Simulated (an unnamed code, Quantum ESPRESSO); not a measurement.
# Charging Ag(111), 4 layers, one monolayer of Li on fcc sites, part 6 of 7

Aim: potential against charge for Ag(111), 4 layers, one monolayer of Li on fcc sites facing a metal electrode, and the capacitance that follows.

Quantum ESPRESSO 7.5; plane-wave DFT, PBE, GBRV ultrasoft pseudopotentials; geometry by the unnamed code with PAW datasets.

So far. Step 12 (SCF with pw.x: constant Fermi level -4.0 eV): The message: “c_bands (1): too many bands are not converged”. The eigensolver gave up; a looser start, smaller mixing or the cg solver usually get past it. Step 13 (Ground state: constant Fermi level -3.0 eV): The message: “c_bands (1): too many bands are not converged”. The eigensolver gave up; a looser start, smaller mixing or the cg solver usually get past it.

## (14) SCF with pw.x: between two electrodes with a field of 0.004 Ry/bohr

bc2 puts electrodes at both ends of the cell; esm_efield times the cell length sets the bias between them, and the slab stays neutral.

The input, bc2.in:

```
&control
  prefix = 'bc2'
  outdir = './out'
  pseudo_dir = './pseudo'
  calculation = 'scf'
  tprnfor = .true.
/
&system
  ibrav = 0
  nat = 5
  ntyp = 2
  ecutwfc = 40
  ecutrho = 200
  occupations = 'smearing'
  smearing = 'mv'
  degauss = 0.02
  assume_isolated = 'esm'
  esm_bc = 'bc2'
  esm_efield = 0.004
/
&electrons
  conv_thr = 1e-07
  mixing_beta = 0.4
  electron_maxstep = 120
  mixing_mode = 'local-TF'
/
ATOMIC_SPECIES
  Ag  107.8682  ag_pbe_v1.4.uspp.F.UPF
  Li  6.9400  li_pbe_v1.4.uspp.F.UPF
CELL_PARAMETERS angstrom
  2.89206673507891 0.00000000002887 0.00000000000000
  1.44603336751446 2.50460326203269 0.00000000000000
  0.00000000000000 0.00000000000000 25.08408780300000
ATOMIC_POSITIONS crystal
  Ag  -0.000000000000 -0.000000000000 -0.185761774928
  Ag  0.333333333333 0.333333333333 -0.091623904728
  Ag  0.666666666667 0.666666666667 0.004016917969
  Ag  -0.000000000000 -0.000000000000 0.101175882631
  Li  0.333333333333 0.333333333333 0.185761774928
K_POINTS automatic
  12 12 1 0 0 0
```

On the command line:

```console
OMP_NUM_THREADS=1 mpirun -n 4 pw.x -nk 4 -in bc2.in > bc2.out
```

Output:

```text
[banner, memory and clock lines left out]
Program PWSCF v.7.5 starts
[citation notice left out]

[...]
Message from routine setup:
[...]
bravais-lattice index     =            0
     lattice parameter (alat)  =       5.4652  a.u.
     unit-cell volume          =    1226.1459 (a.u.)^3
     number of atoms/cell      =            5
     number of atomic types    =            2
     number of electrons       =        79.00
     number of Kohn-Sham states=           48
     kinetic-energy cutoff     =      40.0000  Ry
     charge density cutoff     =     200.0000  Ry
     scf convergence threshold =      1.0E-07
     mixing beta               =       0.4000
     number of iterations used =            8  local-TF  mixing
     Exchange-correlation=  SLA  PW   PBX  PBC
                           (   1   4   3   4   0   0   0)

     Effective Screening Medium Method
     Boundary Conditions: Metal-Slab-Metal
     total charge in unit cell        =   0.0000
     field strength                   =   0.0040 Ry/a.u.
     grid points for fit at edges     =        4

[...]
PseudoPot. # 1 for Ag read from file:
     ./pseudo/ag_pbe_v1.4.uspp.F.UPF
     Pseudo is Ultrasoft + core correction, Zval = 19.0
     Generated by new atomic code, or converted to UPF format
     Using radial grid of  887 points,  6 beta functions with:
                l(1) =   0
                l(2) =   0
                l(3) =   1
                l(4) =   1
                l(5) =   2
                l(6) =   2
     Q(r) pseudized with  6 coefficients,  rinner =    1.300   1.300   1.300
                                                       1.300   1.300

     PseudoPot. # 2 for Li read from file:
     ./pseudo/li_pbe_v1.4.uspp.F.UPF
     Pseudo is Ultrasoft, Zval =  3.0
     Generated by new atomic code, or converted to UPF format
     Using radial grid of  751 points,  5 beta functions with:
                l(1) =   0
                l(2) =   0
                l(3) =   0
                l(4) =   1
                l(5) =   1
     Q(r) pseudized with 10 coefficients,  rinner =    1.150   1.150   1.150

     atomic species   valence    mass     pseudopotential
     Ag               19.00   107.86820     Ag( 1.00)
     Li                3.00     6.94000     Li( 1.00)

      6 Sym. Ops. (no inversion) found

[...]
number of k points=    19  Marzari-Vanderbilt smearing, width (Ry)=  0.0200
[...]
Dense  grid:    58797 G-vectors     FFT dimensions: (  25,  25, 216)

     Smooth grid:    41495 G-vectors     FFT dimensions: (  24,  24, 192)

     Initial potential from superposition of free atoms

     starting charge      76.5491, renormalised to      79.0000

     negative rho (up, down):  2.189E-03 0.000E+00
     Starting wfcs are   57 randomized atomic wfcs

     Self-consistent Calculation

     iteration #  1     ecut=    40.00 Ry     beta= 0.40
     Davidson diagonalization with overlap
     c_bands:  3 eigenvalues not converged
     c_bands:  1 eigenvalues not converged
     c_bands:  3 eigenvalues not converged
     c_bands:  4 eigenvalues not converged
     ethr =  1.00E-02,  avg # of iterations = 32.4

     negative rho (up, down):  2.427E-01 0.000E+00

     total energy              =   -1175.60510755 Ry
     estimated scf accuracy    <    2137.95045484 Ry

     iteration #  2     ecut=    40.00 Ry     beta= 0.40
[...]
negative rho (up, down):  3.346E-01 0.000E+00

[...]
total energy              =   -1192.08965305 Ry
     estimated scf accuracy    <     135.69303091 Ry

     iteration #  3     ecut=    40.00 Ry     beta= 0.40
[...]
negative rho (up, down):  3.161E-01 0.000E+00

[...]
total energy              =   -1193.84248333 Ry
     estimated scf accuracy    <      25.38971216 Ry

     iteration #  4     ecut=    40.00 Ry     beta= 0.40
[...]
negative rho (up, down):  2.810E-01 0.000E+00

[...]
total energy              =   -1194.45790861 Ry
     estimated scf accuracy    <       6.44488155 Ry

     iteration #  5     ecut=    40.00 Ry     beta= 0.40
[...]
negative rho (up, down):  1.546E-01 0.000E+00

[...]
total energy              =   -1195.69913156 Ry
     estimated scf accuracy    <       1.20148217 Ry

     iteration #  6     ecut=    40.00 Ry     beta= 0.40
[...]
c_bands:  2 eigenvalues not converged
[...]
negative rho (up, down):  1.425E-01 0.000E+00

[...]
total energy              =   -1197.77787277 Ry
     estimated scf accuracy    <      13.42354348 Ry

[...]
iteration # 28     ecut=    40.00 Ry     beta= 0.40
[...]
negative rho (up, down):  1.881E-03 0.000E+00

[...]
total energy              =   -1196.92141743 Ry
     estimated scf accuracy    <       0.00000125 Ry

     iteration # 29     ecut=    40.00 Ry     beta= 0.40
[...]
negative rho (up, down):  1.793E-03 0.000E+00

[...]
total energy              =   -1196.92140095 Ry
     estimated scf accuracy    <       0.00000053 Ry

     iteration # 30     ecut=    40.00 Ry     beta= 0.40
[...]
negative rho (up, down):  1.741E-03 0.000E+00

[...]
total energy              =   -1196.92151563 Ry
     estimated scf accuracy    <       0.00000016 Ry

     iteration # 31     ecut=    40.00 Ry     beta= 0.40
[...]
negative rho (up, down):  1.704E-03 0.000E+00

[...]
End of self-consistent calculation

          k = 0.0000 0.0000 0.0000 (  5351 PWs)   bands (ev):

   -94.8343 -94.7720 -94.6295 -94.5532 -58.3435 -58.2563 -58.2195 -58.2195
   -58.1879 -58.1879 -58.1059 -58.0309 -58.0309 -58.0064 -57.9738 -57.9738
   -49.3745 -10.1014  -9.3646  -8.9983  -8.8802  -7.6907  -7.5212  -7.4919
    -7.4919  -7.3891  -7.3891  -7.3347  -7.3347  -7.1967  -7.1967  -6.6365
    -6.5024  -6.5024  -6.4560  -6.4560  -6.1183  -6.1183  -5.8248  -5.8248
    -5.0021  -3.4365  -2.6828  -0.2050   1.0965   1.3908   2.7831   3.0957

          k =-0.0000 0.0962 0.0000 (  5321 PWs)   bands (ev):

   -94.8335 -94.7712 -94.6288 -94.5525 -58.3423 -58.2547 -58.2276 -58.2214
   -58.1964 -58.1899 -58.1052 -58.0388 -58.0328 -58.0057 -57.9817 -57.9757
   -49.3730  -9.9125  -9.1832  -8.8718  -8.7341  -7.7214  -7.5781  -7.5244
    -7.4307  -7.4000  -7.3565  -7.2939  -7.2595  -7.2372  -7.1050  -6.9519
    -6.5760  -6.5705  -6.4392  -6.3795  -6.2395  -6.1165  -5.8489  -5.8191
    -4.6259  -3.2278  -2.3206  -0.0422   1.2501   1.5264   2.9177   3.2477

[...]
the Fermi energy is    -2.7824 ev

!    total energy              =   -1196.92154839 Ry
     estimated scf accuracy    <       0.00000004 Ry
     smearing contrib. (-TS)   =       0.00020111 Ry
     internal energy E=F+TS    =   -1196.92174950 Ry

     The total energy is F=E-TS. E is the sum of the following terms:
     one-electron contribution =  -53070.61006318 Ry
     hartree contribution      =   26516.65550329 Ry
     xc contribution           =    -119.28397163 Ry
     ewald contribution        =   25476.31678201 Ry

     convergence has been achieved in  31 iterations

     negative rho (up, down):  1.704E-03 0.000E+00

     Forces acting on atoms (cartesian axes, Ry/au):

     atom    1 type  1   force =     0.00000000    0.00000000   -0.00624920
     atom    2 type  1   force =     0.00000000    0.00000000    0.00604427
     atom    3 type  1   force =     0.00000000    0.00000000    0.00042956
     atom    4 type  1   force =     0.00000000    0.00000000    0.00011111
     atom    5 type  2   force =     0.00000000    0.00000000   -0.00031026

     Total force =     0.008711     Total SCF correction =     0.000744

[...]
```

Numbers from this step:

- Fermi energy: -2.782 eV
- slope of the potential below: -0.1422 eV/Å
- vacuum line at the lower end of the cell, over the Fermi level: 5.362 eV
- slope of the potential above: -0.1401 eV/Å
- vacuum line at the upper end of the cell, over the Fermi level: 2.785 eV

The potential energy, planar mean oscillates, so the rows of the table below give means over windows of 2.43 Å about each position, cut where the curve ends. Its maxima inside the range that stand out by 2 % of the span (Å: eV): -3.5: 0.739, -1.1: 0.976, 1.3: 1.14, 3.7: 0.639, 7.8: 3.38. Its minima: -4.7: -22.6, -2.3: -22.8, 0.1: -22.6, 2.5: -22.7, 4.8: -3.57.

Electrostatic potential energy of an electron; zero at the Fermi level. Potential energy, planar mean against z; means over each step:

```csv
z (Å),"potential energy, planar mean (eV)"
-11.32,5.19
-8.89,4.84
-6.46,2.84
-4.04,-8.80
-1.61,-8.68
0.82,-8.41
3.25,-8.18
5.68,0.286
8.11,3.33
10.54,3.06
```

The set field of 0.103 V/Å over 25.1 Å is a bias of 2.58 V; the two ends of the cell differ by 2.58 eV. The slope in the vacuum is 0.140 eV/Å in size, more than the set field: the slab carries little of the applied drop, though its own step of 0.94 eV at zero charge takes up part of the bias.

## (15) SCF with pw.x, with conv_thr = 0.0001, mixing_mode = TF, mixing_beta = 0.1 and electron_maxstep = 100

A sensitivity test on the input.

The input, q3.w0.in:

```
&control
  prefix = 'q3.w0'
  outdir = './out'
  pseudo_dir = './pseudo'
  calculation = 'scf'
  tprnfor = .true.
/
&system
  ibrav = 0
  nat = 5
  ntyp = 2
  ecutwfc = 40
  ecutrho = 200
  occupations = 'smearing'
  smearing = 'mv'
  degauss = 0.02
  assume_isolated = 'esm'
  esm_bc = 'bc3'
  tot_charge = 0.0109
/
&electrons
  conv_thr = 0.0001
  mixing_beta = 0.1
  electron_maxstep = 100
  mixing_mode = 'TF'
/
ATOMIC_SPECIES
  Ag  107.8682  ag_pbe_v1.4.uspp.F.UPF
  Li  6.9400  li_pbe_v1.4.uspp.F.UPF
CELL_PARAMETERS angstrom
  2.89206673507891 0.00000000002887 0.00000000000000
  1.44603336751446 2.50460326203269 0.00000000000000
  0.00000000000000 0.00000000000000 25.08408780300000
ATOMIC_POSITIONS crystal
  Ag  -0.000000000000 -0.000000000000 -0.069349329599
  Ag  0.333333333333 0.333333333333 0.024788540601
  Ag  0.666666666667 0.666666666667 0.120429363298
  Ag  -0.000000000000 -0.000000000000 0.217588327960
  Li  0.333333333333 0.333333333333 0.302174220258
K_POINTS automatic
  12 12 1 0 0 0
```

On the command line:

```console
OMP_NUM_THREADS=1 mpirun -n 4 pw.x -nk 4 -in q3.w0.in > q3.w0.out
```

Output:

```text
[banner, memory and clock lines left out]
Program PWSCF v.7.5 starts

          URL

     Message from routine setup:
     using ibrav=0 with symmetry is DISCOURAGED, use correct ibrav instead

     G-vector sticks info

     bravais-lattice index     =            0
     lattice parameter (alat)  =       5.4652  a.u.
     unit-cell volume          =    1226.1459 (a.u.)^3
     number of atoms/cell      =            5
     number of atomic types    =            2
     number of electrons       =        78.99
     number of Kohn-Sham states=           47
     kinetic-energy cutoff     =      40.0000  Ry
     charge density cutoff     =     200.0000  Ry
     scf convergence threshold =      1.0E-04
     mixing beta               =       0.1000
     number of iterations used =            8  TF        mixing
     Exchange-correlation=  SLA  PW   PBX  PBC
                           (   1   4   3   4   0   0   0)

     Effective Screening Medium Method
     Boundary Conditions: Vacuum-Slab-Metal
     total charge in unit cell        =   0.0109
     grid points for fit at edges     =        4

     celldm(1)=   5.465214  celldm(2)=   0.000000  celldm(3)=   0.000000
     celldm(4)=   0.000000  celldm(5)=   0.000000  celldm(6)=   0.000000

     crystal axes: (cart. coord. in units of alat)
               a(1) = (   1.000000   0.000000   0.000000 )
               a(2) = (   0.500000   0.866025   0.000000 )
               a(3) = (   0.000000   0.000000   8.673413 )

     reciprocal axes: (cart. coord. in units 2 pi/alat)
               b(1) = (  1.000000 -0.577350  0.000000 )
               b(2) = ( -0.000000  1.154701  0.000000 )
               b(3) = (  0.000000  0.000000  0.115295 )

     PseudoPot. # 1 for Ag read from file:
     ./pseudo/ag_pbe_v1.4.uspp.F.UPF
     Pseudo is Ultrasoft + core correction, Zval = 19.0
     Generated by new atomic code, or converted to UPF format
     Using radial grid of  887 points,  6 beta functions with:
                l(1) =   0
                l(2) =   0
                l(3) =   1
                l(4) =   1
                l(5) =   2
                l(6) =   2
     Q(r) pseudized with  6 coefficients,  rinner =    1.300   1.300   1.300
                                                       1.300   1.300

     PseudoPot. # 2 for Li read from file:
     ./pseudo/li_pbe_v1.4.uspp.F.UPF
     Pseudo is Ultrasoft, Zval =  3.0
     Generated by new atomic code, or converted to UPF format
     Using radial grid of  751 points,  5 beta functions with:
                l(1) =   0
                l(2) =   0
                l(3) =   0
                l(4) =   1
                l(5) =   1
     Q(r) pseudized with 10 coefficients,  rinner =    1.150   1.150   1.150

     atomic species   valence    mass     pseudopotential
     Ag               19.00   107.86820     Ag( 1.00)
[...]
iteration # 92     ecut=    40.00 Ry     beta= 0.10
     Davidson diagonalization with overlap
     ethr =  5.97E-06,  avg # of iterations =  1.0

     negative rho (up, down):  4.478E-02 0.000E+00

     total energy              =   -1196.98696916 Ry
     estimated scf accuracy    <       0.00474185 Ry

     iteration # 93     ecut=    40.00 Ry     beta= 0.10
     Davidson diagonalization with overlap
     ethr =  5.97E-06,  avg # of iterations =  1.0

     negative rho (up, down):  4.209E-02 0.000E+00

     total energy              =   -1196.99276410 Ry
     estimated scf accuracy    <       0.00491060 Ry

     iteration # 94     ecut=    40.00 Ry     beta= 0.10
     Davidson diagonalization with overlap
     ethr =  5.97E-06,  avg # of iterations =  1.0

     negative rho (up, down):  4.213E-02 0.000E+00

     total energy              =   -1196.98570254 Ry
     estimated scf accuracy    <       0.00442529 Ry

     iteration # 95     ecut=    40.00 Ry     beta= 0.10
     Davidson diagonalization with overlap
     ethr =  5.60E-06,  avg # of iterations =  1.0

     negative rho (up, down):  3.872E-02 0.000E+00

     total energy              =   -1196.94691237 Ry
     estimated scf accuracy    <       0.00434034 Ry

     iteration # 96     ecut=    40.00 Ry     beta= 0.10
     Davidson diagonalization with overlap
     ethr =  5.49E-06,  avg # of iterations =  1.0

     negative rho (up, down):  3.924E-02 0.000E+00

     total energy              =   -1196.98896257 Ry
     estimated scf accuracy    <       0.00481622 Ry

     iteration # 97     ecut=    40.00 Ry     beta= 0.10
     Davidson diagonalization with overlap
     ethr =  5.49E-06,  avg # of iterations =  9.1

     negative rho (up, down):  4.248E-02 0.000E+00

     total energy              =   -1197.00469003 Ry
     estimated scf accuracy    <       0.00499877 Ry

     iteration # 98     ecut=    40.00 Ry     beta= 0.10
     Davidson diagonalization with overlap
     ethr =  5.49E-06,  avg # of iterations =  6.1

     negative rho (up, down):  3.840E-02 0.000E+00

     total energy              =   -1196.95455703 Ry
     estimated scf accuracy    <       0.00453134 Ry

     iteration # 99     ecut=    40.00 Ry     beta= 0.10
     Davidson diagonalization with overlap
     ethr =  5.49E-06,  avg # of iterations =  1.1

     negative rho (up, down):  3.700E-02 0.000E+00

     total energy              =   -1196.94213920 Ry
     estimated scf accuracy    <       0.00480683 Ry

     iteration #100     ecut=    40.00 Ry     beta= 0.10
     Davidson diagonalization with overlap
     ethr =  5.49E-06,  avg # of iterations =  2.0

     negative rho (up, down):  3.988E-02 0.000E+00

     total energy              =   -1196.96536536 Ry
     estimated scf accuracy    <       0.00507570 Ry

     End of self-consistent calculation

     convergence NOT achieved after 100 iterations: stopping

     XML data file, charge density

Note: The following floating-point exceptions are signalling: IEEE_INVALID_FLAG IEEE_DIVIDE_BY_ZERO IEEE_UNDERFLOW_FLAG
Note: The following floating-point exceptions are signalling: IEEE_INVALID_FLAG IEEE_DIVIDE_BY_ZERO IEEE_UNDERFLOW_FLAG
Note: The following floating-point exceptions are signalling: IEEE_INVALID_FLAG IEEE_DIVIDE_BY_ZERO IEEE_UNDERFLOW_FLAG
Note: The following floating-point exceptions are signalling: IEEE_INVALID_FLAG IEEE_DIVIDE_BY_ZERO IEEE_UNDERFLOW_FLAG
```

The run ended without convergence. The estimated SCF accuracy went from 3.36e+03 Ry in the first cycle kept to 0.00434 Ry at best and 0.00508 Ry in the last.

More iterations help only where the error still falls; otherwise the mixing, the start or the set-up has to change.

(Part 6 of 7 ends here.)

[Logs are printed without paths, hosts, clocks, repeated set-up lines and the standing remarks that a program may print on its own settings, such as how far it seeks lower states.]

[Hosts, paths, dates, database ids (printed as entryN), source tags and the programs' standing remarks are cut or masked in the printed files.]

[Maps of the electrostatic potential energy from the unnamed code leave out the sawtooth potential of an applied field or a dipole correction, so their vacuum need not be flat; planar profiles and work functions include it.]
